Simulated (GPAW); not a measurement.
**AsP (honeycomb bilayer): changed settings of a GW run in GPAW**

Aim: change inputs of a GW run on AsP (honeycomb bilayer) and see what moves.

Main program and level: GPAW 26.7.0; LDA and many-body steps on it, plane waves.

**1. The structure**

The cell holds 4 atoms: 2 P and 2 As. Cell: a = 3.393 Å, b = 3.393 Å, c = 16.900 Å, α = 90.0°, β = 90.0°, γ = 120.0°. It derives from AsP. Vacuum lies along c.

As a file:

```xyz
4
Lattice="3.3933 0.0000 0.0000 -1.6967 2.9387 0.0000 0.0000 0.0000 16.9000" Properties=species:S:1:pos:R:3
P     0.0000    1.9591    6.9466
As    1.6967    0.9796    5.6282
P     0.0000    1.9591   11.2711
As    1.6967    0.9796    9.9536
```

The structure was relaxed with LDA. The runs that relaxed it are not among those shown.

**2. Base**

This step: GPAW 26.7.0; G0W0 on LDA, plane waves, PAW.

G0W0 replaces the xc potential by the self-energy, built once from these orbitals. Only a window of levels is corrected, while the sums run over the empty bands that the input names.

The input, run.py:

```python
import json
import numpy as np
from gpaw.mpi import world
from gpaw.response.g0w0 import G0W0

gw = G0W0('full.gpw',
    filename='gw',
    kpts=[0, 2, 5, 9],
    bands=(8, 12),
    ecut=24,
    nbands=44,
    truncation='2D',
    integrate_gamma='sphere',
    q0_correction=True,
    frequencies={'type': 'nonlinear', 'domega0': 0.15, 'omega2': 15.0},
    eta=0.1,
    nblocksmax=True)
gw.calculate()
res = {mode: {k: v for k, v in r.items() if k != 'sigma_eskwn'}
       for mode, r in gw.all_results.items()}

if world.rank == 0:
    with open('result.json', 'w') as f:
        json.dump(res, f, default=lambda x: x.tolist())
```

Run with:

```console
$ mpirun -n 8 gpaw python run.py
```

Numbers of over 12 decimals in the logs are rounded to 6 here.

What it wrote:

```text
Using integrator: PointIntegrator
NonLinearFrequencyDescriptor(from 0.000 to 34.053 eV, 118 points)
Nonperiodic BCs:  [False False  True]
Using integrator: PointIntegrator
NonLinearFrequencyDescriptor(from 0.000 to 34.053 eV, 118 points)
Nonperiodic BCs:  [False False  True]
Applying analytical 2D correction to W:
    Evaluating Gamma point contribution to W on a 17x17x1 grid
  ___  _ _ _
 |   || | | |
 | | || | | |
 |__ ||_____|
 |___|

BZ k-points: Symmetries present (total): 6

  [... matrices ...]
144 k-points: 12 x 12 x 1 Monkhorst-Pack grid + [1/24,1/24,0.000000]
19 k-points in the irreducible part of the Brillouin zone
       k-points in crystal coordinates                weights
   0:    -0.00000000   -0.00000000    0.00000000          1/144
   1:     0.08333333   -0.00000000    0.00000000          6/144
   2:     0.16666667   -0.08333333    0.00000000          6/144
   3:     0.16666667   -0.00000000    0.00000000          6/144
   4:     0.25000000   -0.08333333    0.00000000         12/144
   5:     0.25000000   -0.00000000    0.00000000          6/144
   6:     0.33333333   -0.16666667    0.00000000          6/144
   7:     0.33333333   -0.08333333    0.00000000         12/144
   8:     0.33333333   -0.00000000    0.00000000          6/144
   9:     0.33333333    0.33333333    0.00000000          2/144
          ...
  18:     0.50000000    0.50000000    0.00000000          3/144

Distributing spins, k-points and bands (1 x 4 x 4) over 2 processes
Number of blocks: 4

Quasi particle states:
k-points (IBZ indices): [0, 2, 5, 9]
Band range: (8, 12)
  [... matrices ...]
Computational parameters:
Plane wave cut-off: 24 eV
Number of bands: 44
Coulomb cutoff: 2D
Broadening: 0.1 eV

fxc modes: GW
Kernel: RPA
Using full-frequency real axis integration
Summing all q:

Calculating screened Coulomb potential
2D Coulomb truncation
NonLinearFrequencyDescriptor(from 0.000 to 34.053 eV, 118 points)
Removing empty qpoint cache files...

Calculating chi0 body with:
    Ground state adapter containing:
    Number of spins: 1
    Number of kpoints: 144
    Number of irreducible kpoints: 19
    Number of completely occupied states: 10
    Number of partially occupied states: 10
    Occupied states memory: 4.15283203125 M / cpu

    Linear response parametrization:
    q_c: [-2.0816681711721685e-17, -2.0816681711721685e-17, 0.0]
    Number of frequency points: 118
    Planewave cutoff: 24.0
    Number of bands: 44
    Number of planewaves: 55
    Broadening (eta): 0.1
    comm.size: 8
    kncomm.size: 2
    blockcomm.size: 4

    Memory estimate of potentially large arrays:
        chi0_wGG: 1.361656 M / cpu
Integrating chi0 body.

Symmetries of q_c:
    Direct symmetries (Uq -> q): 6
    Indirect symmetries (TUq -> q): 6
In total 12 allowed symmetries.

  [... matrices ...]
19 groups of equivalent kpoints. 86.805556% reduction.

Integral kind: spectral function
Integrating chi0 head and wings.

Symmetries of q_c:
    Direct symmetries (Uq -> q): 6
    Indirect symmetries (TUq -> q): 6
In total 12 allowed symmetries.

  [... matrices ...]
19 groups of equivalent kpoints. 86.805556% reduction.

Integral kind: spectral function wings

Calculating chi0 body with:
    Ground state adapter containing:
    Number of spins: 1
    Number of kpoints: 144
    Number of irreducible kpoints: 19
    Number of completely occupied states: 10
    Number of partially occupied states: 10
[... the further q-points ...]

Results:
f:      Occupation numbers
eps:     KS-eigenvalues [eV]
vxc:     KS vxc [eV]
exx:     Exact exchange [eV]
sigma:   Self-energies [eV]
dsigma:  Self-energy derivatives
Z:       Renormalization factors
qp:      QP-energies [eV]

k-point 0 (0): (-0.000, -0.000, 0.000)                GW
band       f     eps     vxc     exx   sigma  dsigma       Z      qp
                                                                   GW
   8   1.000  -0.311 -15.452 -16.463   1.805  -0.302   0.768   0.300
   9   1.000   0.038 -13.014 -14.353   1.667  -0.324   0.755   0.286
  10   0.000   2.295 -15.283 -10.482  -2.568  -0.286   0.777   4.032
  11   0.000   2.827 -15.349 -10.425  -2.613  -0.293   0.773   4.614

k-point 1 (2): (0.167, -0.083, 0.000)                GW
band       f     eps     vxc     exx   sigma  dsigma       Z      qp
                                                                   GW
   8   1.000  -1.083 -14.911 -16.190   1.949  -0.317   0.760  -0.574
   9   1.000   0.163 -13.499 -14.812   1.716  -0.320   0.757   0.468
[...]
k-point 2 (5): (0.250, -0.000, 0.000)                GW
band       f     eps     vxc     exx   sigma  dsigma       Z      qp
                                                                   GW
[...]
k-point 3 (9): (0.333, 0.333, 0.000)                GW
band       f     eps     vxc     exx   sigma  dsigma       Z      qp
                                                                   GW
[...]
9   1.000  -1.984 -13.810 -16.152   2.627  -0.389   0.720  -1.779
  10   0.000   0.816 -11.171  -7.380  -2.342  -0.300   0.769   1.931
  11   0.000   1.971 -11.974  -7.676  -2.626  -0.323   0.756   3.235
```

Run time: 4.6 min. Hardware: 8 MPI ranks of Arm Neoverse V1, shared host; peak memory 3.5 GiB; 25 min of CPU time.

Numbers from this step:

* G0W0 gap on the mesh: 1.463 eV
* least direct G0W0 gap on the computed points: 2.509 eV
* Z at the valence top: 0.7575
* Z at the conduction bottom: 0.7695
* starting gap on the mesh: 0.6531 eV
* k of the valence top: 0.1667, -0.0833, 0
* k of the conduction bottom: 0.3333, 0.3333, 0

The gap on the mesh goes from 0.65 eV to 1.46 eV, a correction of +0.81 eV.

**3. Unknown kernel**

This step: G0W0 with a vertex from the B3LYP kernel on LDA, plane waves, PAW.

Edit run.py of step 2 so:

```diff
@@ -9,4 +9,4 @@
     bands=(8, 12),
-    ecut=24,
-    nbands=44,
+    ecut=32,
+    nbands=69,
     truncation='2D',
@@ -16,3 +16,4 @@
     eta=0.1,
-    nblocksmax=True)
+    nblocksmax=True,
+    xc='B3LYP')
 gw.calculate()
```

Run with:

```console
$ mpirun -n 8 gpaw python run.py
```

What it wrote:

```text
Using integrator: PointIntegrator
NonLinearFrequencyDescriptor(from 0.000 to 42.962 eV, 132 points)
Nonperiodic BCs:  [False False  True]
Using integrator: PointIntegrator
NonLinearFrequencyDescriptor(from 0.000 to 42.962 eV, 132 points)
Nonperiodic BCs:  [False False  True]

--- the script ended with ---
AttributeError: 'XCFlags' object has no attribute 'xc'
```

The job ended after 26 s (8 MPI ranks; peak memory 1.6 GiB).

The run stopped with an error after 26 s.

The program's words: AttributeError: 'XCFlags' object has no attribute 'xc'

The fault put into this input: unknown kernel.

**4. The runs together**

Times are wall times on 8 MPI ranks of Arm Neoverse V1, shared host, good to a factor of about two.

| run | mesh | bands | screening cutoff (eV) | DFT gap (eV) | gap on the mesh (eV) | direct (eV) | time |
| --- | --- | --- | --- | --- | --- | --- | --- |
| base | 12×12×1 | 44 | 24 | 0.653 | 1.463 | 2.509 | 4.6 min |

**5. Summary of results**

| Quantity | Value |
| --- | --- |
| base | 1.463 eV |
| known limits | not at the basis limit; no spin-orbit coupling |

What this shows: Bands and cutoff are finite, so the gap is not at the basis limit. The miss can reach some tenths of an eV and take either sign; the mesh is an error of its own. These stock PAW sets were not made for GW; the filled d or f shell of As lies in the frozen core, which bears on start and correction. Mesh or cutoff lie under what a gap needs, so these runs test behaviour and cost; their gaps are not to be quoted. The many-body steps are scalar-relativistic: spin-orbit coupling is not in them.

[Paths, hosts, dates, memory and timing lines, banners, echoed tables and standing remarks are left out of the program output.]

[Logs are printed without paths, hosts, clocks, repeated set-up lines and the standing remarks that a program may print on its own settings, such as how far it seeks lower states.]

[Runs of the session that timed out or met a known fault of the program may be left out.]

[Hosts, paths, dates, database ids (printed as entryN), source tags and the programs' standing remarks are cut or masked in the printed files.]
